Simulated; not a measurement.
## Gap series from Au(110) / 4.75 Å vacuum / Au(110)

The current across several gaps between the same faces, first Au(110) / 4.75 Å vacuum / Au(110).

Method: plane-wave DFT, PBE, PAW files; density and current solved under bias between two reservoirs (Landauer), atoms on ideal sites.

### Step 1. The starting structure

The cell holds 34 atoms: 34 Au. Its edges and angles: a = 2.884 Å, b = 4.078 Å, c = 64.890 Å, α = 90.0°, β = 90.0°, γ = 90.0°. It derives from Au. Regions: left lead, 17 atoms (17 Au); right lead, 17 atoms (17 Au). Vacuum lies along c.

### Step 2. The sweep at 4.75 Å

The density is solved on a 7×5 mesh with one point along the slab's normal, since vacuum closes the cell; the transmission takes a finer 14×10 mesh, because tunnelling weighs small parts of the zone. The current is taken at 300 K, and the energy step of 0.036 eV resolves that Fermi function; the density is filled with the wider smearing of 0.1 eV, which the coarser mesh needs. The outer part of each lead acts as a reservoir.

input.yaml reads:

```yaml
crystal:
  lattice:
    - [2.8837582304, 0.0, 0.0]
    - [0.0, 4.07825, 0.0]
    - [0.0, 0.0, 64.890131686]
  atoms:
    - { symbol: Au, position: [0.0, 0.0, 0.1078746462] }
    - { symbol: Au, position: [0.5, 0.5, 0.1300949604] }
    - { symbol: Au, position: [0.0, 0.0, 0.1523152747] }
    - { symbol: Au, position: [0.5, 0.5, 0.1745355889] }
    - { symbol: Au, position: [0.0, 0.0, 0.1967559031] }
    - { symbol: Au, position: [0.5, 0.5, 0.2189762173] }
    - { symbol: Au, position: [0.0, 0.0, 0.2411965315] }
    - { symbol: Au, position: [0.5, 0.5, 0.2634168457] }
    - { symbol: Au, position: [0.0, 0.0, 0.2856371599] }
    - { symbol: Au, position: [0.5, 0.5, 0.3078574741] }
    - { symbol: Au, position: [0.0, 0.0, 0.3300777883] }
    - { symbol: Au, position: [0.5, 0.5, 0.3522981025] }
    - { symbol: Au, position: [0.0, 0.0, 0.3745184168] }
    - { symbol: Au, position: [0.5, 0.5, 0.396738731] }
    - { symbol: Au, position: [0.0, 0.0, 0.4189590452] }
    - { symbol: Au, position: [0.5, 0.5, 0.4411793594] }
    - { symbol: Au, position: [0.0, 0.0, 0.4633996736] }
    - { symbol: Au, position: [0.0, 0.0, 0.5366003264] }
    - { symbol: Au, position: [0.5, 0.5, 0.5588206406] }
    - { symbol: Au, position: [0.0, 0.0, 0.5810409548] }
    - { symbol: Au, position: [0.5, 0.5, 0.603261269] }
    - { symbol: Au, position: [0.0, 0.0, 0.6254815832] }
    - { symbol: Au, position: [0.5, 0.5, 0.6477018975] }
    - { symbol: Au, position: [0.0, 0.0, 0.6699222117] }
    - { symbol: Au, position: [0.5, 0.5, 0.6921425259] }
    - { symbol: Au, position: [0.0, 0.0, 0.7143628401] }
    - { symbol: Au, position: [0.5, 0.5, 0.7365831543] }
    - { symbol: Au, position: [0.0, 0.0, 0.7588034685] }
    - { symbol: Au, position: [0.5, 0.5, 0.7810237827] }
    - { symbol: Au, position: [0.0, 0.0, 0.8032440969] }
    - { symbol: Au, position: [0.5, 0.5, 0.8254644111] }
    - { symbol: Au, position: [0.0, 0.0, 0.8476847253] }
    - { symbol: Au, position: [0.5, 0.5, 0.8699050396] }
    - { symbol: Au, position: [0.0, 0.0, 0.8921253538] }
kpoints:
  mp_grid: { grid: [7, 5, 1] }
hamiltonian:
  xc: pbe
scf:
  occupations: { method: fermi_dirac, width: 0.1 }
  max_iter: 80
output:
  current_voltage:
    leads: [[7, 9], [24, 26]]
    bias: [0.6]
    kmesh: [14, 10]
    de: 0.036
    electrode_ends: [16, 17]
  write_potential: true
  write_density: true
  volumetric_format: npy
  elf: true
```

Command:

```
$ dft run input.yaml --threads 4 --pin off --max-ram 15360MiB --backend cpu --events-out ev --progress --plain --runs-dir out
```

Numbers of over 12 decimals in the logs are rounded to 6 here.

Log:

```text
Engine: dft, aarch64-unknown-linux-gnu
Pseudopotentials: kind: paw
Pseudopotential: Au, paw, valence charge 19, recommended cutoff 420 eV (normal), Au.paw
Functional definition: PBE
  parameter kappa = 0.804
  parameter beta = 0.066725
  exchange = pbe_x(kappa = kappa, mu = beta*pi^2/3)
  correlation = pbe_c(beta = beta)
Crystal: 34 atoms, lattice volume = 763.153 Å³
Basis set: ecut = 420 eV, 14933 PW (Γ)
Bands: 388, of which v1, the nominal top of the filled ones, is band 323 counted from 1 (322 counted from 0)
Symmetry: 8 space group operations
Space group: Pmmm (ITA 47), of the structure as read, at distance tolerance 9.1e-5 Å
k-points: 12 of 35
Non-local potential: Au, projectors of the file, l = 0: 3, l = 1: 2, l = 2: 2, l = 3: 1
PAW form: soft (Blöchl's): semilocal exchange-correlation on the pseudo side does not see the compensation charge
PAW one-centre angular grid: Au, 590 points (default); XC on 64 Gauss nodes
Initial density: superposition of atomic densities (neutral atoms: chi_scale 0, normalization atom), corrected by the library's trained network
Initial wavefunctions: pseudopotential atomic-orbital guess
Functional: x = pbe(κ = 0.804, μ = 0.219515), c = pbe(β = 0.066725)
SCF iter   1: F=—  HF=-447074.156282 eV  |F-HF|=—  |Δ(HF+E_count)|=         —  Δρ=4.14e-3  dr2=9.32e0  ethr=1.77e-3  ⟨swp⟩=6.1  Hψ=17245  notcnv=0  defer=362
preconditioner: auto → LDOS  [metal: Δε(μ)=0.023 eV  Ē_g=9.938 eV  σ=0.100 eV  W_gap=0.06  n_scr=206 (ndim 8)  ℏωp=26.0 eV  f_vac=0.221  D(μ)=8.45/eV (n_scr^D=28)  β→1.0]
SCF iter   2: F=—  HF=-447073.986622 eV  |F-HF|=—  |Δ(HF+E_count)|=   1.70e-1  Δρ=1.70e-3  dr2=2.57e-1  ethr=1.44e-3  ⟨swp⟩=1.2  Hψ=5370  notcnv=0  defer=470
SCF iter   3: F=—  HF=-447073.976822 eV  |F-HF|=—  |Δ(HF+E_count)|=   9.80e-3  Δρ=5.09e-4  dr2=8.48e-3  ethr=3.97e-5  ⟨swp⟩=2.1  Hψ=5177  notcnv=0  defer=494
SCF iter   4: F=—  HF=-447073.976159 eV  |F-HF|=—  |Δ(HF+E_count)|=   6.63e-4  Δρ=1.53e-4  dr2=3.38e-4  ethr=1.31e-6  ⟨swp⟩=2.7  Hψ=6561  notcnv=0  defer=494
SCF iter   5: F=—  HF=-447073.976160 eV  |F-HF|=—  |Δ(HF+E_count)|=   8.29e-7  Δρ=4.41e-5  dr2=2.86e-5  ethr=5.23e-8  ⟨swp⟩=2.9  Hψ=8019  notcnv=0  defer=494
SCF iter   6: F=—  HF=-447073.976393 eV  |F-HF|=—  |Δ(HF+E_count)|=   2.33e-4  Δρ=1.27e-5  dr2=1.59e-6  ethr=4.42e-9  ⟨swp⟩=2.3  Hψ=7218  notcnv=0  defer=492
SCF iter   7: F=—  HF=-447073.976394 eV  |F-HF|=—  |Δ(HF+E_count)|=   2.83e-7  Δρ=4.32e-6  dr2=1.76e-7  ethr=1.55e-11  ⟨swp⟩=15.9  Hψ=25009  notcnv=0
SCF iter   8: F=-447073.976394 eV  HF=-447073.976394 eV  |F-HF|=2.85e-9  |Δ(HF+E_count)|=   4.83e-9  Δρ=1.22e-6  dr2=1.54e-8  ethr=1.55e-11  ⟨swp⟩=3.9  Hψ=11408  notcnv=0
SCF 1 converged in 8 iterations: F = -447073.976394 eV  dr2 = 1.54e-8
  greatest PAW one-centre occupation: 1.000 electrons in one spin orbital (limit 2), on the Au atom at site 32 (counted from 0), in its partial waves of l = 0
bias +0 V, iteration  1: dr2 1.68e-1 eV, mean Fermi level 14.4566 eV
bias +0 V, iteration  2: dr2 1.24e-2 eV, mean Fermi level 14.4548 eV
bias +0 V, iteration  3: dr2 4.53e-4 eV, mean Fermi level 14.4572 eV
bias +0 V, iteration  4: dr2 1.03e-5 eV, mean Fermi level 14.4572 eV
bias +0 V, iteration  5: dr2 1.41e-6 eV, mean Fermi level 14.4573 eV
bias +0 V, iteration  6: dr2 7.58e-8 eV, mean Fermi level 14.4574 eV
bias +0.6 V, iteration  1: dr2 9.09e1 eV, mean Fermi level 14.4565 eV
bias +0.6 V, iteration  2: dr2 7.01e0 eV, mean Fermi level 14.4514 eV
bias +0.6 V, iteration  3: dr2 3.64e-1 eV, mean Fermi level 14.4583 eV
bias +0.6 V, iteration  4: dr2 6.94e-3 eV, mean Fermi level 14.4576 eV
bias +0.6 V, iteration  5: dr2 1.15e-4 eV, mean Fermi level 14.4576 eV
bias +0.6 V, iteration  6: dr2 3.39e-5 eV, mean Fermi level 14.4576 eV
bias +0.6 V, iteration  7: dr2 1.94e-6 eV, mean Fermi level 14.4576 eV
bias +0.6 V, iteration  8: dr2 2.96e-7 eV, mean Fermi level 14.4576 eV
bias +0.6 V, iteration  9: dr2 4.04e-8 eV, mean Fermi level 14.4576 eV
transmission: 140 of 1392 steps passed
transmission: 281 of 1392 steps passed
[...]
transmission: 1392 of 1392 steps passed
WARN: The output density's exchange-correlation potential varies sharply where the density is thin. Do not read a vacuum level from v_tot or v_xc, or from such a field of the output density. On a cell that repeats whose density bears no net charge and no dipole along the vacuum's axis use v_es (v_loc + v_h of the components); under efield.dipole_correction with no amplitude use v_es + v_field, which holds any externa [...]
SCF converged after 8 iterations
Free energy (F): -447073.976394 eV
Harris-Foulkes:  -447073.976394 eV  (|F-HF|=2.85e-9)
Internal energy: -447073.699362 eV  (E = F + TS)
E sigma→0 (E₀):  -447073.837878 eV
Entropy (-TS):   -0.277032 eV (-8.148 meV/atom)
Fermi energy:    14.440165 eV
--- Per-component energies (eV) ---
  E_band       = -10966.437359
  E_kinetic    = 20574.786428
  E_local      = -1108592.123339  (includes V_loc(G=0)·N_el)
  E_nonlocal   = 2526.903508
  E_hartree    = 548090.091337
  E_xc         = -7753.402336
  E_vxc        = -9359.220926  (∫ρ·V_xc dr)
  E_paw        = -330031.423818  (= ΣΔE_a)
  E_vpaw       = -12297.008844  (= ΣTr[D̂ρ^β])
  E_aug_tail   = 0.050436  (compensation charges beyond the density's cutoff)
  E_ewald      = 428111.418423
  E_smearing   = -0.277032  (= −TS)
  E_closure    = -0.000000  (closes the sum)
  Σ components = -447073.976394   (vs F -447073.976394, Δ=0.00e0)
--- Band table (eV; the first three rows and the last of 12) ---
  k-point 0: bands = [... 319 lower, 12.8596, 13.0248, 13.1271, 13.6660, 13.7848, 14.4037, 14.5363, 15.2637, ... 61 higher]
  k-point 1: bands = [... 319 lower, 12.7424, 12.9528, 13.0404, 13.5236, 13.5371, 13.6795, 13.7874, 14.2077, ... 61 higher]
  k-point 2: bands = [... 319 lower, 12.6054, 12.6721, 12.6857, 12.6966, 12.6966, 12.6980, 12.6983, 12.7585, ... 61 higher]
  k-point 11: bands = [... 319 lower, 15.3692, 15.8145, 15.8242, 15.9426, 15.9659, 16.4794, 16.4925, 16.5397, ... 61 higher]
--- Current–voltage curve ---
  leads      : [7, 9] from 7.00 to 30.07 and [24, 26] from 34.82 to 57.89 Å, reservoirs outside 21.68 and 43.21
  electrodes : end at 30.07 and 34.82 Å
  density    : 405 bands, filled at a thermal energy of 1.000e-1 eV; current at 300 K
  bias (V)   current (A)   every other point   every other energy   edges, levels   drop (V)   electrons moved   misfit (meV)   iterations
        +0      0.0000e0            0.0000e0             0.0000e0        0.0000e0     +0.000            0.00e0           90.6   6
      +0.6     3.3814e-6           3.3266e-6            3.3803e-6       2.8018e-9     +0.571           1.46e-2           91.1   9
  At 0 V the conductance is 5.7122e-6 S, 4.8570e13 S/m².
```

Elapsed: 17 min, on 4 threads of Arm Neoverse V1, shared host; peak memory 9.2 GiB; 64 min of CPU time.

In the SCF lines HF is the Harris–Foulkes energy and dr2 the Hartree energy of the density residual, in eV; the loop may stop once dr2 is under the threshold and the program's other checks hold. Hψ counts applications of the Hamiltonian.

Numbers from this step:

```
free energy                               : -447073.9764 eV
energy at zero smearing                   : -447073.8379 eV
Fermi energy                              : 14.44 eV
conductance at 0 V                        : 4.86e13 S/m²
conductance at 0 V per cell               : 0.07372 G₀
current at 0.6 V                          : 3.38e-6 A
voltage drop at 0.6 V                     : 0.5713 V
cell area                                 : 11.76 Å²
I/V at the lowest positive bias, per cell : 0.07274 G₀
```

Cell area 11.761 Å². Current through one cell, I against bias:

| bias (V) | current through one cell, I (μA) |
| --- | --- |
| 0.000 | 0 |
| 0.600 | 3.38 |

Curves for up to five of the biases; the window between the two Fermi levels is ±V/2. Table of transmission per spin, zone mean by energy, zero at the mean Fermi level; read off at these points:

| energy (eV) | 0 V | 0.6 V |
| --- | --- | --- |
| -0.576 | - | 0.0423 |
| -0.540 | - | 0.0573 |
| -0.504 | - | 0.0599 |
| -0.468 | - | 0.0587 |
| -0.432 | - | 0.0567 |
| -0.360 | - | 0.0642 |
| -0.324 | - | 0.0662 |
| -0.288 | 0.0492 | 0.0613 |
| -0.252 | 0.0639 | 0.0668 |
| -0.216 | 0.0681 | 0.0677 |
| -0.180 | 0.0673 | 0.0670 |
| -0.144 | 0.0640 | 0.0704 |
| -0.108 | 0.0700 | 0.0748 |
| -0.072 | 0.0725 | 0.0733 |
| -0.036 | 0.0765 | 0.0705 |
| 0.000 | 0.0694 | 0.0577 |
| 0.036 | 0.0742 | 0.0723 |
| 0.072 | 0.0775 | 0.0748 |
| 0.108 | 0.0745 | 0.0751 |
| 0.144 | 0.0778 | 0.0649 |
| 0.180 | 0.0799 | 0.0764 |
| 0.216 | 0.0806 | 0.0785 |
| 0.252 | 0.0782 | 0.0818 |
| 0.288 | 0.0821 | 0.0771 |
| 0.324 | - | 0.0818 |
| 0.360 | - | 0.0844 |
| 0.432 | - | 0.0859 |
| 0.468 | - | 0.0877 |
| 0.504 | - | 0.0880 |
| 0.540 | - | 0.0872 |
| 0.576 | - | 0.0910 |

Table of open channels of the leads at 0 V, zone mean by energy, zero at the Fermi level:

| energy (eV) | channels left | channels right |
| --- | --- | --- |
| -0.288 | 1.29 | 1.29 |
| -0.252 | 1.36 | 1.36 |
| -0.216 | 1.36 | 1.36 |
| -0.180 | 1.38 | 1.38 |
| -0.144 | 1.39 | 1.39 |
| -0.108 | 1.42 | 1.42 |
| -0.072 | 1.42 | 1.42 |
| -0.036 | 1.42 | 1.42 |
| 0.000 | 1.45 | 1.45 |
| 0.036 | 1.42 | 1.42 |
| 0.072 | 1.42 | 1.42 |
| 0.108 | 1.42 | 1.42 |
| 0.144 | 1.42 | 1.42 |
| 0.180 | 1.44 | 1.44 |
| 0.216 | 1.42 | 1.42 |
| 0.252 | 1.44 | 1.44 |
| 0.288 | 1.44 | 1.44 |

Hartree potential energy less that at 0 V, planar mean, 0.6 V against z:

| z (Å) | Hartree potential energy less that at 0 V, planar mean, 0.6 V (eV) |
| --- | --- |
| 2 | 0.101 |
| 4 | 0.207 |
| 6 | 0.291 |
| 8 | 0.297 |
| 10 | 0.297 |
| 12 | 0.295 |
| 14 | 0.293 |
| 16 | 0.290 |
| 18 | 0.288 |
| 20 | 0.288 |
| 22 | 0.287 |
| 24 | 0.287 |
| 26 | 0.286 |
| 28 | 0.286 |
| 30 | 0.283 |
| 32 | 0.101 |
| 34 | -0.259 |
| 36 | -0.275 |
| 38 | -0.282 |
| 40 | -0.285 |
| 42 | -0.284 |
| 44 | -0.284 |
| 46 | -0.285 |
| 48 | -0.289 |
| 50 | -0.292 |
| 52 | -0.296 |
| 54 | -0.296 |
| 56 | -0.295 |
| 58 | -0.296 |
| 60 | -0.260 |
| 62 | -0.160 |
| 64 | -0.0535 |

Electrostatic potential energy in the ca plane at fractional y = 0.000, with atoms of Au within 0.2 Å of it. With pseudopotentials it is smooth inside the atoms' cores, unlike the true potential.

Ten even steps from '0' (-36 eV) to '9' (19 eV), each cell a mean:
```
04887100048861000588610005886100069999999999
37998511379984113799841147998411489999999999
78999876789998767999986679999876899999999999
99999988999999889999998899999999999999999999
89999888899998888999988889999888899999999999
58998643589986435899864468998644689999999999
15897300158972001689720016897200279999999999
03886100048861000488600004885000058999999999
```
Columns run along c (16.0 Å, from fractional 0.72 to 0.97 of the cell; values clipped at the 3rd and 97th percentile), rows up along a (2.9 Å). Atoms in or near the plane, at fractional coordinates: Au at (0.76, 0.00), Au at (0.80, 0.00), Au at (0.85, 0.00), Au at (0.89, 0.00).

ELF in the ca plane at fractional y = 0.000, with atoms of Au within 0.2 Å of it. It is the smooth field of the valence electrons, not physical close to the nuclei.

Ten even steps from '0' (0.00) to '9' (0.73), each cell a mean:
```
85324789753247897533478975235789753210000000
64223577642235776422357764224577643210000000
43212344422123443221234432112344432100000000
22111222221122232211222222112233322100000000
32112233321122333211233332112333332100000000
53223456532234565322346653223456543210000000
75324688753246887532468874224688753210000000
86334799863357998533579985335799763210000000
```
Columns run along c (16.0 Å, from fractional 0.72 to 0.97 of the cell), rows up along a (2.9 Å). Atoms in or near the plane, at fractional coordinates: Au at (0.76, 0.00), Au at (0.80, 0.00), Au at (0.85, 0.00), Au at (0.89, 0.00).

Valence density in the ca plane at fractional y = 0.000, with atoms of Au within 0.2 Å of it. It is the smooth field of the valence electrons, not physical close to the nuclei.

Ten even steps from '0' (0 e/Å³) to '9' (13 e/Å³), each cell a mean:
```
51000378410003784100037841000377400000000000
20000133200001331000013310000133100000000000
00000000000000000000000000000000000000000000
00000000000000000000000000000000000000000000
00000000000000000000000000000000000000000000
10000011100000110000001100000011000000000000
31000256300002563000025530000255300000000000
61000389510004895100049951001499510000000000
```
Columns run along c (16.0 Å, from fractional 0.72 to 0.97 of the cell), rows up along a (2.9 Å). Atoms in or near the plane, at fractional coordinates: Au at (0.76, 0.00), Au at (0.80, 0.00), Au at (0.85, 0.00), Au at (0.89, 0.00).

I/V at 0.6 V is 0.07274 G0 per cell.

By hand: at 0.6 V the transmission averages 0.0712 per spin between −V/2 and V/2, so I ≈ G0 T V = 7.748×10⁻⁵ S × 0.0712 × 0.6 V = 3.3e-6 A, against 3.4e-6 A from the program's sum.

### Step 3. Gap of 6.5 Å, plane to plane

The gap changes to 6.5 Å.

The cell differs from the one that the last finished run ended in (c 64.890 → 66.640 Å).

input.yaml reads:

```yaml
crystal:
  lattice:
    - [2.8837582304, 0.0, 0.0]
    - [0.0, 4.07825, 0.0]
    - [0.0, 0.0, 66.640131686]
  atoms:
    - { symbol: Au, position: [0.0, 0.0, 0.1050418092] }
    - { symbol: Au, position: [0.5, 0.5, 0.1266786079] }
    - { symbol: Au, position: [0.0, 0.0, 0.1483154067] }
    - { symbol: Au, position: [0.5, 0.5, 0.1699522054] }
    - { symbol: Au, position: [0.0, 0.0, 0.1915890041] }
    - { symbol: Au, position: [0.5, 0.5, 0.2132258028] }
    - { symbol: Au, position: [0.0, 0.0, 0.2348626015] }
    - { symbol: Au, position: [0.5, 0.5, 0.2564994002] }
    - { symbol: Au, position: [0.0, 0.0, 0.2781361989] }
    - { symbol: Au, position: [0.5, 0.5, 0.2997729976] }
    - { symbol: Au, position: [0.0, 0.0, 0.3214097963] }
    - { symbol: Au, position: [0.5, 0.5, 0.343046595] }
    - { symbol: Au, position: [0.0, 0.0, 0.3646833937] }
    - { symbol: Au, position: [0.5, 0.5, 0.3863201924] }
    - { symbol: Au, position: [0.0, 0.0, 0.4079569912] }
    - { symbol: Au, position: [0.5, 0.5, 0.4295937899] }
    - { symbol: Au, position: [0.0, 0.0, 0.4512305886] }
    - { symbol: Au, position: [0.0, 0.0, 0.5487694114] }
    - { symbol: Au, position: [0.5, 0.5, 0.5704062101] }
    - { symbol: Au, position: [0.0, 0.0, 0.5920430088] }
    - { symbol: Au, position: [0.5, 0.5, 0.6136798076] }
    - { symbol: Au, position: [0.0, 0.0, 0.6353166063] }
    - { symbol: Au, position: [0.5, 0.5, 0.656953405] }
    - { symbol: Au, position: [0.0, 0.0, 0.6785902037] }
    - { symbol: Au, position: [0.5, 0.5, 0.7002270024] }
    - { symbol: Au, position: [0.0, 0.0, 0.7218638011] }
    - { symbol: Au, position: [0.5, 0.5, 0.7435005998] }
    - { symbol: Au, position: [0.0, 0.0, 0.7651373985] }
    - { symbol: Au, position: [0.5, 0.5, 0.7867741972] }
    - { symbol: Au, position: [0.0, 0.0, 0.8084109959] }
    - { symbol: Au, position: [0.5, 0.5, 0.8300477946] }
    - { symbol: Au, position: [0.0, 0.0, 0.8516845933] }
    - { symbol: Au, position: [0.5, 0.5, 0.8733213921] }
    - { symbol: Au, position: [0.0, 0.0, 0.8949581908] }
kpoints:
  mp_grid: { grid: [7, 5, 1] }
hamiltonian:
  xc: pbe
scf:
  occupations: { method: fermi_dirac, width: 0.1 }
  max_iter: 80
output:
  current_voltage:
    leads: [[7, 9], [24, 26]]
    bias: [0.6]
    kmesh: [14, 10]
    de: 0.036
    electrode_ends: [16, 17]
  write_potential: true
  write_density: true
  volumetric_format: npy
```

Log:

```text
[...]
Crystal: 34 atoms, lattice volume = 783.734 Å³
Basis set: ecut = 420 eV, 15315 PW (Γ)
Bands: 388, of which v1, the nominal top of the filled ones, is band 323 counted from 1 (322 counted from 0)
Symmetry: 8 space group operations
[...]
k-points: 12 of 35
[...]
k-point 11: bands = [... 319 lower, 14.8550, 15.3116, 15.3123, 15.4459, 15.4482, 15.9787, 15.9798, 16.0506, ... 61 higher]
--- Current–voltage curve ---
[...]
electrodes : end at 30.07 and 36.57 Å
  density    : 407 bands, filled at a thermal energy of 1.000e-1 eV; current at 300 K
[...]
+0.6     9.6535e-8           9.5330e-8            9.6592e-8      3.3114e-12     +0.596           9.85e-3           91.9   9
  At 0 V the conductance is 1.5917e-7 S, 1.3534e12 S/m².
[key lines of the parts left out:]
SCF converged after 8 iterations
Free energy (F): -447073.949984 eV
Fermi energy:    13.933242 eV
```

Elapsed: 18 min, on 4 threads; peak memory 8.3 GiB.

Numbers from this step:

```yaml
free_energy: -447073.9500 eV
energy_at_zero_smearing: -447073.8115 eV
fermi_energy: 13.93 eV
conductance_at_0_v: 1.35e12 S/m²
conductance_at_0_v_per_cell: 0.002054 G₀
current_at_0p6_v: 9.65e-8 A
voltage_drop_at_0p6_v: 0.5960 V
i_v_at_the_lowest_positive_bias_per_cell: 0.002077 G₀
```

Cell area 11.761 Å². Current through one cell, I against bias:

| bias (V) | current through one cell, I (nA) |
| --- | --- |
| 0.000 | 0 |
| 0.600 | 96.5 |

I/V at 0.6 V is 0.002077 G0 per cell, against 0.07274 at 4.75 Å.

(Continued in part 2 of 2.)

[Logs are printed without paths, hosts, clocks, repeated set-up lines and the standing remarks that a program may print on its own settings, such as how far it seeks lower states.]

[Hosts, paths, dates, database ids (printed as entryN), source tags and the programs' standing remarks are cut or masked in the printed files.]
